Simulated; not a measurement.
**CeIn5Ir (P4/mmm): electron–phonon coupling and resistivity**

Question: is the lattice of CeIn5Ir (P4/mmm) stable, and if so, what are its coupling constant and resistivity?

Main program and level: unnamed code; DFT PBEsol, scalar-relativistic, plane waves, PAW, the trivalent lanthanide norm-conserving with 4f in the core; PAW set nc+soft_1.

## 1. The structure

Symmetry: P4/mmm, No. 123, tetragonal system. The conventional cell has a = 4.704 Å, b = 4.704 Å, c = 7.518 Å, α = 90.00°, β = 90.00°, γ = 90.00°. Nearest to Ce lie 12 In at 3.28 to 3.33 Å. In has 2 Ir at 2.78 Å and 7 In at 2.95 to 3.33 Å and 2 Ce at 3.28 Å nearest. Nearest to In lie 8 In at 3.28 Å and 4 Ce at 3.33 Å. Nearest to Ir lie 8 In at 2.78 Å. Farther neighbours are not listed.

Coordinates:

```cif
data_structure
_symmetry_space_group_name_H-M 'P 1'
_symmetry_Int_Tables_number 1
_cell_length_a 4.7037
_cell_length_b 4.7037
_cell_length_c 7.5179
_cell_angle_alpha 90.000
_cell_angle_beta 90.000
_cell_angle_gamma 90.000
_cell_volume 166.33
loop_
_atom_site_label
_atom_site_type_symbol
_atom_site_fract_x
_atom_site_fract_y
_atom_site_fract_z
_atom_site_occupancy
Ce1 Ce 0.00000 0.00000 0.00000 1
In2 In 0.50000 0.00000 0.69616 1
In3 In 0.00000 0.50000 0.69616 1
In4 In 0.50000 0.50000 0.00000 1
In5 In 0.00000 0.50000 0.30384 1
In6 In 0.50000 0.00000 0.30384 1
Ir7 Ir 0.00000 0.00000 0.50000 1
```

## 2. Relaxing cell and atoms

Lattice constant and positions set the bands and the force constants, so the cell is relaxed first.

Contents of input.yaml:

```yaml
crystal:
  lattice:
    - [4.70367818, 0.0, 0.0]
    - [0.0, 4.70367818, 0.0]
    - [0.0, 0.0, 7.51786511]
  atoms:
    - { symbol: Ce, position: [0.0, 0.0, 0.0] }
    - { symbol: In, position: [0.5, 0.0, 0.69616259] }
    - { symbol: In, position: [0.0, 0.5, 0.69616259] }
    - { symbol: In, position: [0.5, 0.5, 0.0] }
    - { symbol: In, position: [0.0, 0.5, 0.30383741] }
    - { symbol: In, position: [0.5, 0.0, 0.30383741] }
    - { symbol: Ir, position: [0.0, 0.0, 0.5] }
kpoints:
  mp_grid: { grid: [6, 6, 4] }
hamiltonian:
  xc: pbesol
  pseudopotentials:
    kind: paw
    paw:
      Ce: "pseudopotentials/pbe/nc/lanthanide_3plus/Ce.nc.paw"
      folder: soft_1
    xc_functional: pbe
scf:
  occupations: { method: gaussian, width: 0.1 }
output:
  forces: true
  stress: true
  eigenvalues: true
relax:
  adjacent_minimum: "off"
  f_tol: 0.005
  max_steps: 80
  cell: { stress_tol: 0.05 }
```

Run with:

```console
dft run input.yaml --threads 8 --pin off --max-ram 20480MiB --backend cpu --events-out ev --progress --plain --runs-dir out
```

Numbers of over 12 decimals in the logs are rounded to 6 here.

The program printed:

```text
Ce: read from a norm-conserving record beside PAW files; such a site has no one-centre terms, and under a hybrid no exact exchange with its core (scaled_semilocal), whatever hamiltonian.pseudopotentials.frozen_core_exchange says
Engine: dft, aarch64-unknown-linux-gnu
Pseudopotentials: kind: paw
Pseudopotential: Ce, nc, valence charge 11, recommended cutoff 653.07327 eV (normal), <dir>
Pseudopotential: In, paw, valence charge 13, recommended cutoff 420 eV (normal), soft_1/In.paw
Pseudopotential: Ir, paw, valence charge 17, recommended cutoff 420 eV (normal), soft_1/Ir.paw
Functional definition: PBEsol
  exchange = pbesol_x
  correlation = pbesol_c
Crystal: 7 atoms, lattice volume = 166.330 Å³
Basis set: ecut = 653.07327 eV, 6243 PW (Γ), exchange–correlation on 80×80×128 points (8 copies of the dense FFT grid, shifted against one another)
Bands: 56, of which v1, the nominal top of the filled ones, is band 47 counted from 1 (46 counted from 0)
Symmetry: 16 space group operations
Space group: P4/mmm (ITA 123), of the structure as read, at distance tolerance 5.5e-5 Å
k-points: 30 of 144
Non-local potential: Ce, projectors of the file, l = 0: 2, l = 1: 2, l = 2: 2, l = 3: 1
Non-local potential: In, projectors of the file, l = 0: 2, l = 1: 2, l = 2: 2, l = 3: 1
Non-local potential: Ir, projectors of the file, l = 0: 3, l = 1: 2, l = 2: 2, l = 3: 1
PAW form: soft (Blöchl's): semilocal exchange-correlation on the pseudo side does not see the compensation charge
PAW frozen core: In, regenerated for the run's functional, and the local potential with it (the file was generated under x = pbe(κ = 0.804, μ = 0.219515), c = pbe(β = 0.066725))
PAW frozen core: Ir, regenerated for the run's functional, and the local potential with it (the file was generated under x = pbe(κ = 0.804, μ = 0.219515), c = pbe(β = 0.066725))
PAW one-centre angular grid: In, 590 points (default); XC on 64 Gauss nodes
PAW one-centre angular grid: Ir, 590 points (default); XC on 64 Gauss nodes
Initial density: superposition of atomic densities (chi_scale 0.1, normalization cell, long waves kept (reshape's long-wave potential 0.10 eV rms))
Initial wavefunctions: pseudopotential atomic-orbital guess
Functional: x = pbesol(κ = 0.804, μ = 0.123457), c = pbesol(β = 0.046)
SCF iter   1: F=—  HF=-40407.784877 eV  |F-HF|=—  |Δ(HF+E_count)|=         —  Δρ=8.87e-2  dr2=6.59e1  ethr=3.10e-3  ⟨swp⟩=6.9  Hψ=6205  notcnv=0  defer=1
preconditioner: auto → Kerker (q_TF=auto, 2.476 Å⁻¹)  [metal: Δε(μ)=0.003 eV  Ē_g=12.792 eV  σ=0.100 eV  W_gap=0.02  n_scr=36 (ndim 8)  ℏωp=26.2 eV  f_vac=0.000  D(μ)=5.84/eV (n_scr^D=38)]
SCF iter   2: F=—  HF=-40403.404857 eV  |F-HF|=—  |Δ(HF+E_count)|=    4.38e0  Δρ=4.22e-2  dr2=1.60e1  ethr=3.10e-3  ⟨swp⟩=4.1  Hψ=3718  notcnv=0  defer=66
SCF iter   3: F=—  HF=-40401.761783 eV  |F-HF|=—  |Δ(HF+E_count)|=    1.64e0  Δρ=1.42e-2  dr2=2.53e0  ethr=3.10e-3  ⟨swp⟩=3.3  Hψ=2349  notcnv=0  defer=68
SCF iter   4: F=—  HF=-40401.404338 eV  |F-HF|=—  |Δ(HF+E_count)|=   3.57e-1  Δρ=3.94e-3  dr2=1.07e-1  ethr=2.72e-3  ⟨swp⟩=2.9  Hψ=2202  notcnv=0  defer=84
SCF iter   5: F=—  HF=-40401.387187 eV  |F-HF|=—  |Δ(HF+E_count)|=   1.72e-2  Δρ=1.58e-3  dr2=8.46e-3  ethr=1.15e-4  ⟨swp⟩=2.0  Hψ=1940  notcnv=0  defer=83
SCF iter   6: F=—  HF=-40401.386134 eV  |F-HF|=—  |Δ(HF+E_count)|=   1.05e-3  Δρ=5.65e-4  dr2=1.07e-3  ethr=9.09e-6  ⟨swp⟩=2.0  Hψ=1965  notcnv=0  defer=83
SCF iter   7: F=—  HF=-40401.386216 eV  |F-HF|=—  |Δ(HF+E_count)|=   8.16e-5  Δρ=2.83e-4  dr2=4.63e-4  ethr=1.15e-6  ⟨swp⟩=2.0  Hψ=2746  notcnv=0  defer=83
SCF iter   8: F=—  HF=-40401.386207 eV  |F-HF|=—  |Δ(HF+E_count)|=   9.10e-6  Δρ=8.11e-5  dr2=3.65e-5  ethr=4.98e-7  ⟨swp⟩=2.1  Hψ=1979  notcnv=0  defer=83
SCF iter   9: F=—  HF=-40401.386194 eV  |F-HF|=—  |Δ(HF+E_count)|=   1.24e-5  Δρ=2.66e-5  dr2=2.79e-6  ethr=3.93e-8  ⟨swp⟩=2.0  Hψ=2061  notcnv=0  defer=83
SCF iter  10: F=—  HF=-40401.386194 eV  |F-HF|=—  |Δ(HF+E_count)|=   4.80e-7  Δρ=9.06e-6  dr2=1.57e-7  ethr=3.00e-9  ⟨swp⟩=2.0  Hψ=2844  notcnv=0  defer=83
SCF iter  11: F=-40401.386194 eV  HF=-40401.386194 eV  |F-HF|=8.65e-9  |Δ(HF+E_count)|=   1.99e-8  Δρ=3.10e-6  dr2=2.34e-8  ethr=1.08e-10  ⟨swp⟩=11.9  Hψ=7804  notcnv=0
SCF 1 converged in 11 iterations: F = -40401.386194 eV  dr2 = 2.34e-8
  greatest PAW one-centre occupation: 1.000 electrons in one spin orbital (limit 2), on the Ir atom at site 6 (counted from 0), in its partial waves of l = 0
relax step   1: F+E_penalty+E_count = -40401.38619373 eV  Δ(F+E_penalty+E_count) = +0.000e0 eV  max|allowed force component| = 1.413e-1 eV/Å  Δτ_max = 0.0000 Å  P = -1.402 GPa  Ω = 166.330 Å³  (11 SCF iters, dr2 threshold 1.00e-7 eV, accepted)
Crystal: 7 atoms, lattice volume = 161.051 Å³
Basis set: ecut = 653.07327 eV, 6155 PW (Γ), exchange–correlation on 80×80×128 points (8 copies of the dense FFT grid, shifted against one another)
Initial density: handed on by an earlier stage of this run
Initial wavefunctions: those handed on with the density
iter 1 solved again at ethr=7.57e-5 eV; its pass at ethr=3.10e-3 eV (dr2=7.04e-2 eV) is discarded
SCF iter   1: F=—  HF=-40401.397396 eV  |F-HF|=—  |Δ(HF+E_count)|=         —  Δρ=2.73e-3  dr2=7.05e-2  ethr=7.57e-5  ⟨swp⟩=1.2  Hψ=7891  notcnv=0
preconditioner: auto → Kerker (q_TF=auto, 2.490 Å⁻¹)  [metal: Δε(μ)=0.044 eV  Ē_g=13.798 eV  σ=0.100 eV  W_gap=0.24  n_scr=36 (ndim 8)  ℏωp=26.7 eV  f_vac=0.007  D(μ)=2.92/eV (n_scr^D=16)]
SCF iter   2: F=—  HF=-40401.391163 eV  |F-HF|=—  |Δ(HF+E_count)|=   6.23e-3  Δρ=1.71e-3  dr2=3.29e-2  ethr=7.57e-5  ⟨swp⟩=1.0  Hψ=1680  notcnv=0
SCF iter   3: F=—  HF=-40401.385731 eV  |F-HF|=—  |Δ(HF+E_count)|=   5.43e-3  Δρ=3.97e-4  dr2=1.17e-3  ethr=3.54e-5  ⟨swp⟩=2.0  Hψ=1853  notcnv=0
SCF iter   4: F=—  HF=-40401.385563 eV  |F-HF|=—  |Δ(HF+E_count)|=   1.67e-4  Δρ=1.83e-4  dr2=1.68e-4  ethr=1.26e-6  ⟨swp⟩=2.1  Hψ=2188  notcnv=0
SCF iter   5: F=—  HF=-40401.385525 eV  |F-HF|=—  |Δ(HF+E_count)|=   3.88e-5  Δρ=7.04e-5  dr2=1.87e-5  ethr=1.81e-7  ⟨swp⟩=2.4  Hψ=2356  notcnv=0
SCF iter   6: F=—  HF=-40401.385524 eV  |F-HF|=—  |Δ(HF+E_count)|=   6.43e-7  Δρ=2.63e-5  dr2=2.48e-6  ethr=2.01e-8  ⟨swp⟩=2.2  Hψ=2485  notcnv=0
SCF iter   7: F=-40401.385524 eV  HF=-40401.385524 eV  |F-HF|=4.62e-8  |Δ(HF+E_count)|=   3.07e-7  Δρ=8.98e-6  dr2=3.04e-7  ethr=7.53e-10  ⟨swp⟩=6.5  Hψ=7256  notcnv=0
SCF 2 converged in 7 iterations: F = -40401.385524 eV  dr2 = 3.04e-7
relax step   2: F+E_penalty+E_count = -40401.38552415 eV  Δ(F+E_penalty+E_count) = +6.696e-4 eV  max|allowed force component| = 2.332e-1 eV/Å  Δτ_max = 0.0252 Å  P = +1.658 GPa  Ω = 161.051 Å³  energy of the carried Pulay correction = +8.647e-5 eV  (7 SCF iters, dr2 threshold 7.00e-7 eV, rejected (line search))
Crystal: 7 atoms, lattice volume = 163.934 Å³
Basis set: ecut = 653.07327 eV, 6187 PW (Γ), exchange–correlation on 80×80×128 points (8 copies of the dense FFT grid, shifted against one another)
iter 1 solved again at ethr=2.04e-5 eV; its pass at ethr=3.10e-3 eV (dr2=1.89e-2 eV) is discarded
SCF iter   1: F=—  HF=-40401.408989 eV  |F-HF|=—  |Δ(HF+E_count)|=         —  Δρ=1.48e-3  dr2=1.89e-2  ethr=2.04e-5  ⟨swp⟩=1.2  Hψ=8424  notcnv=0
preconditioner: auto → LDOS  [metal: Δε(μ)=0.026 eV  Ē_g=13.777 eV  σ=0.100 eV  W_gap=0.14  n_scr=36 (ndim 8)  ℏωp=26.4 eV  f_vac=0.010  D(μ)=2.93/eV (n_scr^D=16)  β→1.0]
SCF iter   2: F=—  HF=-40401.406328 eV  |F-HF|=—  |Δ(HF+E_count)|=   2.66e-3  Δρ=7.68e-4  dr2=3.09e-3  ethr=2.04e-5  ⟨swp⟩=2.6  Hψ=2546  notcnv=0
preconditioner: auto → Kerker (q_TF=auto, 2.482 Å⁻¹)  [metal: Δε(μ)=0.050 eV  Ē_g=13.743 eV  σ=0.100 eV  W_gap=0.26  n_scr=36 (ndim 8)  ℏωp=26.4 eV  f_vac=0.010  D(μ)=2.89/eV (n_scr^D=16)  β→0.5]
SCF iter   3: F=—  HF=-40401.405708 eV  |F-HF|=—  |Δ(HF+E_count)|=   6.20e-4  Δρ=2.70e-4  dr2=2.17e-4  ethr=3.32e-6  ⟨swp⟩=2.8  Hψ=2857  notcnv=0
SCF iter   4: F=—  HF=-40401.405679 eV  |F-HF|=—  |Δ(HF+E_count)|=   2.88e-5  Δρ=1.25e-4  dr2=5.51e-5  ethr=2.33e-7  ⟨swp⟩=2.1  Hψ=2831  notcnv=0
SCF iter   5: F=—  HF=-40401.405675 eV  |F-HF|=—  |Δ(HF+E_count)|=   4.03e-6  Δρ=5.70e-5  dr2=1.21e-5  ethr=5.92e-8  ⟨swp⟩=1.2  Hψ=1688  notcnv=0
SCF iter   6: F=—  HF=-40401.405674 eV  |F-HF|=—  |Δ(HF+E_count)|=   1.09e-6  Δρ=1.63e-5  dr2=1.05e-6  ethr=1.30e-8  ⟨swp⟩=2.0  Hψ=2050  notcnv=0
SCF iter   7: F=—  HF=-40401.405662 eV  |F-HF|=—  |Δ(HF+E_count)|=   1.19e-5  Δρ=5.87e-6  dr2=1.37e-7  ethr=1.13e-9  ⟨swp⟩=2.0  Hψ=2803  notcnv=0
SCF iter   8: F=—  HF=-40401.405662 eV  |F-HF|=—  |Δ(HF+E_count)|=   7.14e-9  Δρ=2.05e-6  dr2=1.42e-8  ethr=1.47e-10  ⟨swp⟩=2.8  Hψ=2981  notcnv=0
SCF iter   9: F=—  HF=-40401.405662 eV  |F-HF|=—  |Δ(HF+E_count)|=   1.68e-9  Δρ=5.42e-7  dr2=8.32e-10  ethr=1.52e-11  ⟨swp⟩=2.2  Hψ=2828  notcnv=0
SCF iter  10: F=—  HF=-40401.405662 eV  |F-HF|=—  |Δ(HF+E_count)|=  5.82e-11  Δρ=2.16e-7  dr2=1.04e-10  ethr=1.00e-12  ⟨swp⟩=2.5  Hψ=2599  notcnv=0
SCF iter  11: F=-40401.405662 eV  HF=-40401.405662 eV  |F-HF|=7.28e-12  |Δ(HF+E_count)|=  2.18e-11  Δρ=6.74e-8  dr2=9.42e-12  ethr=1.00e-12  ⟨swp⟩=4.0  Hψ=5764  notcnv=0
SCF 3 converged in 11 iterations: F = -40401.405662 eV  dr2 = 9.42e-12
relax step   3: F+E_penalty+E_count = -40401.40566176 eV  Δ(F+E_penalty+E_count) = -1.947e-2 eV  max|allowed force component| = 2.593e-2 eV/Å  Δτ_max = 0.0081 Å  P = -0.159 GPa  Ω = 163.934 Å³  energy of the carried Pulay correction = +3.890e-5 eV  (11 SCF iters, accepted)
[...]
relax step   4: F+E_penalty+E_count = -40401.40617835 eV  Δ(F+E_penalty+E_count) = -5.166e-4 eV  max|allowed force component| = 3.622e-3 eV/Å  Δτ_max = 0.0027 Å  P = +0.007 GPa  Ω = 163.674 Å³  energy of the carried Pulay correction = +4.315e-5 eV  (6 SCF iters, dr2 threshold 1.44e-7 eV, accepted)
Initial wavefunctions: pseudopotential atomic-orbital guess (no wavefunctions were taken with the density)
iter 1 solved again at ethr=5.65e-8 eV; its pass at ethr=3.10e-3 eV (dr2=5.26e-5 eV) is discarded
SCF iter   1: F=—  HF=-40401.406148 eV  |F-HF|=—  |Δ(HF+E_count)|=         —  Δρ=6.69e-5  dr2=1.19e-7  ethr=5.65e-8  ⟨swp⟩=3.7  Hψ=10975  notcnv=0
preconditioner: auto → Kerker (q_TF=auto, 2.483 Å⁻¹)  [metal: Δε(μ)=0.063 eV  Ē_g=13.762 eV  σ=0.100 eV  W_gap=0.33  n_scr=36 (ndim 8)  ℏωp=26.4 eV  f_vac=0.009  D(μ)=2.95/eV (n_scr^D=16)]
SCF iter   2: F=—  HF=-40401.406139 eV  |F-HF|=—  |Δ(HF+E_count)|=   8.49e-6  Δρ=3.38e-5  dr2=3.64e-8  ethr=1.28e-10  ⟨swp⟩=2.5  Hψ=3274  notcnv=0
SCF iter   3: F=—  HF=-40401.406141 eV  |F-HF|=—  |Δ(HF+E_count)|=   1.38e-6  Δρ=8.66e-7  dr2=2.65e-9  ethr=3.91e-11  ⟨swp⟩=1.3  Hψ=1688  notcnv=0
SCF iter   4: F=—  HF=-40401.406141 eV  |F-HF|=—  |Δ(HF+E_count)|=  3.20e-10  Δρ=4.13e-7  dr2=7.60e-10  ethr=2.85e-12  ⟨swp⟩=2.0  Hψ=2649  notcnv=0
iter 5 did not close the SCF: its close was put off for the readings that it lacked (scf_convergence_deferred on its scf_iter line)
SCF iter   5: F=-40401.406141 eV  HF=-40401.406141 eV  |F-HF|=1.46e-11  |Δ(HF+E_count)|=  2.91e-11  Δρ=1.36e-7  dr2=2.83e-11  ethr=1.00e-12  ⟨swp⟩=2.0  Hψ=2150  notcnv=0
SCF iter   6: F=-40401.406141 eV  HF=-40401.406141 eV  |F-HF|=7.28e-12  |Δ(HF+E_count)|=    0.00e0  Δρ=3.12e-8  dr2=3.06e-12  ethr=1.00e-12  ⟨swp⟩=3.1  Hψ=6058  notcnv=0
SCF 5 converged in 6 iterations: F = -40401.406141 eV  dr2 = 3.06e-12
relax step   5: F+E_penalty+E_count = -40401.40614073 eV  Δ(F+E_penalty+E_count) = +3.762e-5 eV  max|allowed force component| = 3.625e-3 eV/Å  Δτ_max = 0.0000 Å  P = +0.007 GPa  Ω = 163.674 Å³  stress off target by 9.49e-3 GPa  SCF on the basis re-selected at this cell (its energy is not comparable with the rows above)  (6 SCF iters)
basis re-selected at this cell: Δ(F+E_penalty+E_count) = +3.762e-5 eV, ΔP = -0.000 GPa vs the last step (what re-selecting the basis moved, of the pressure what is left beyond the Pulay correction that the steps carried, after the strain that the cell walked since its last selection, with what the two solves' SCF thresholds leave and, on support functions, any second-order correction that the steps lacked; it is no m [...]
SCF converged after 6 iterations
Free energy (F): -40401.406141 eV
Harris-Foulkes:  -40401.406141 eV  (|F-HF|=7.28e-12)
Internal energy: -40401.391398 eV  (E = F + TS)
E sigma→0 (E₀):  -40401.398769 eV
Entropy (-TS):   -0.014743 eV (-2.106 meV/atom)
Fermi energy:    12.977713 eV
--- Per-component energies (eV) ---
  E_band       = -264.510324
  E_kinetic    = 1868.500336
  E_local      = -7485.237085  (includes V_loc(G=0)·N_el)
  E_nonlocal   = 1898.155245
  E_hartree    = 3000.252287
  E_xc         = -1163.217055
  E_vxc        = -882.069675  (∫ρ·V_xc dr)
  E_paw        = -29816.390929  (= ΣΔE_a)
  E_vpaw       = -1664.363483  (= ΣTr[D̂ρ^β])
  E_aug_tail   = -0.000216  (compensation charges beyond the density's cutoff)
  E_ewald      = -8704.898848
  E_core_change = 1.444866  (= ΣΔE_core)
  E_smearing   = -0.014743  (= −TS)
  E_closure    = 0.000000  (closes the sum)
  Σ components = -40401.406141   (vs F -40401.406141, Δ=0.00e0)
--- Forces (eV/Å), atoms counted from 1 ---
  atom   1  Ce    -0.00000000    -0.00000000     0.00000000
  atom   2  In    -0.00000000     0.00000000     0.00362518
  atom   3  In     0.00000000     0.00000000     0.00362518
  atom   4  In     0.00000000     0.00000000     0.00000000
  atom   5  In     0.00000000     0.00000000    -0.00362518
  atom   6  In     0.00000000     0.00000000    -0.00362518
  atom   7  Ir    -0.00000000     0.00000000     0.00000000
  max |Σ_I F_I| component: 9.47e-30 eV/Å
--- Stress (GPa, compression-positive) ---
        0.009494       0.000000       0.000000
        0.000000       0.009494       0.000000
        0.000000       0.000000       0.001955
  P = ⅓ Tr σ = 0.0070 GPa (0.070 kbar)
--- Band table (eV; the first three rows and the last of 30) ---
  k-point 0: bands = [... 43 lower, 11.3202, 12.0845, 13.6431, 13.6431, 14.3004, 14.3212, 14.9349, 15.0949, ... 5 higher]
  k-point 1: bands = [... 43 lower, 11.1897, 12.4328, 12.7212, 13.4932, 13.4932, 14.9334, 15.3686, 15.3821, ... 5 higher]
  k-point 2: bands = [... 43 lower, 11.0432, 11.5482, 13.2559, 13.4198, 13.4198, 14.9318, 15.5021, 15.6266, ... 5 higher]
  k-point 29: bands = [... 43 lower, 11.2835, 11.2835, 11.8082, 11.8659, 11.8659, 13.5027, 15.7229, 15.7408, ... 5 higher]
--- Relaxed structure (4 steps of the walk, 3 accepted, 1 SCFs on fresh bases) ---
  F+E_penalty+E_count = -40401.40614073 eV   max|allowed force component| = 3.625e-3 eV/Å   (the final SCF, on the basis selected at the relaxed cell)
  cell:  # Å, volume = 163.6744 Å³
    - [4.656096, 0, 0.0]
    - [0, 4.656096, 0.0]
    - [0.0, 0.0, 7.549826]
  atoms:
    - { symbol: Ce, position: [0, 0, 0] }
    - { symbol: In, position: [0.500000, 0, 0.694726] }
    - { symbol: In, position: [0, 0.500000, 0.694726] }
    - { symbol: In, position: [0.500000, 0.500000, 0] }
    - { symbol: In, position: [0, 0.500000, 0.305274] }
    - { symbol: In, position: [0.500000, 0, 0.305274] }
    - { symbol: Ir, position: [0, 0, 0.500000] }
```

Run time: 26 s. Hardware: 8 threads of Arm Neoverse V1, shared host; peak memory 1.3 GiB; 3.3 min of CPU time.

The files freeze the 4f shell of Ce into the core, so its moment is left out.

Step by step:

| step | energy less that of the first step (eV) | largest force component (eV/Å) | pressure (GPa) | volume (Å³) |
| --- | --- | --- | --- | --- |
| 1 | 0.0000 | 0.1413 | -1.40 | 166.33 |
| 2 | 0.0007 | 0.2332 | 1.66 | 161.05 |
| 3 | -0.0195 | 0.0259 | -0.16 | 163.93 |
| 4 | -0.0200 | 0.0036 | 0.01 | 163.67 |
| 5* | -0.0199 | 0.0036 | 0.01 | 163.67 |

Relaxation steps marked * repeat the geometry before them on a plane-wave basis chosen anew for their cell, so energy and pressure can jump there. Relaxation step 2 was tried and not accepted.

Forces are held to the 16 operations that the run works with; a distortion that breaks them can't arise in this run.

```
conventional cell, symmetrised  before  after  change
                         a (Å)   4.704  4.656  -1.0 %
                         b (Å)   4.704  4.656  -1.0 %
                         c (Å)   7.518  7.550  +0.4 %
              volume (Å³/atom)   23.76  23.38  -1.6 %
```

The atoms that moved most (Å, as changes of fractional coordinates times the final cell):

| atom | dx | dy | dz | length |
| --- | --- | --- | --- | --- |
| In2 | 0.000 | 0.000 | -0.011 | 0.011 |
| In3 | 0.000 | 0.000 | -0.011 | 0.011 |
| In6 | 0.000 | 0.000 | 0.011 | 0.011 |
| In5 | 0.000 | 0.000 | 0.011 | 0.011 |

This step gave:

* pressure: 0.006981 GPa
* volume per atom: 23.38 Å³/atom
* metallic on mesh: yes
* gap on the k-mesh: 0 eV

The largest force is now 0.0036 eV/Å and the largest stress component 0.0095 GPa.

## 3. Relaxing tightly for phonons

Residual forces and stress shift phonon frequencies, so the cell is relaxed again, with tight thresholds and the mesh and smearing of this input.

input.yaml, the sections that differ from step 2:

```yaml
crystal:
  lattice:
    - [4.6560955031, 0.0, 0.0]
    - [0.0, 4.6560955031, 0.0]
    - [0.0, 0.0, 7.5498262299]
  atoms:
    - { symbol: Ce, position: [0.0, 0.0, 0.0] }
    - { symbol: In, position: [0.5, 0.0, 0.6947256189] }
    - { symbol: In, position: [0.0, 0.5, 0.6947256189] }
    - { symbol: In, position: [0.5, 0.5, 0.0] }
    - { symbol: In, position: [0.0, 0.5, 0.3052743811] }
    - { symbol: In, position: [0.5, 0.0, 0.3052743811] }
    - { symbol: Ir, position: [0.0, 0.0, 0.5] }
scf:
  occupations: { method: methfessel_paxton, width: 0.2 }
relax:
  adjacent_minimum: "off"
  f_tol: 0.001
  max_steps: 60
  cell: { stress_tol: 0.01 }
# kpoints, hamiltonian, output: as in step 2
```

The program printed:

```text
[the first part of the log is left out]
--- Forces (eV/Å), atoms counted from 1 ---
  atom   1  Ce     0.00000000     0.00000000     0.00000000
  atom   2  In    -0.00000000     0.00000000     0.00011734
  atom   3  In     0.00000000     0.00000000     0.00011734
  atom   4  In     0.00000000     0.00000000     0.00000000
  atom   5  In     0.00000000     0.00000000    -0.00011734
  atom   6  In    -0.00000000     0.00000000    -0.00011734
  atom   7  Ir     0.00000000     0.00000000     0.00000000
[...]
--- Band table (eV; the first three rows and the last of 30) ---
[...]
--- Relaxed structure (3 steps of the walk, 2 accepted, 1 SCFs on fresh bases) ---
[...]
cell:  # Å, volume = 163.6448 Å³
    - [4.655783, 0, 0.0]
    - [0, 4.655783, 0.0]
    - [0.0, 0.0, 7.549477]
  atoms:
    - { symbol: Ce, position: [0, 0, 0.0] }
    - { symbol: In, position: [0.5, 0, 0.694746] }
    - { symbol: In, position: [0, 0.5, 0.694746] }
    - { symbol: In, position: [0.5, 0.5, 0.0] }
    - { symbol: In, position: [0, 0.5, 0.305254] }
    - { symbol: In, position: [0.5, 0, 0.305254] }
    - { symbol: Ir, position: [0, 0, 0.5] }
[key lines of the parts left out:]
P = ⅓ Tr σ = -0.0003 GPa (-0.003 kbar)
```

It took 20 s on 8 threads; peak memory 1.2 GiB; 2.5 min of CPU time.

Little changed from the start: no atom moved by 0.005 Å and no cell edge by 0.1 %.

This step gave:

| Item | Value |
| --- | --- |
| pressure | -2.85e-4 GPa |

The largest force is now 1.2e-4 eV/Å and the largest stress component 3.5e-4 GPa, small enough for phonons.

(Continued in part 2 of 3.)

[Logs are printed without paths, hosts, clocks, repeated set-up lines and the standing remarks that a program may print on its own settings, such as how far it seeks lower states.]

[Hosts, paths, dates, database ids (printed as entryN), source tags and the programs' standing remarks are cut or masked in the printed files.]
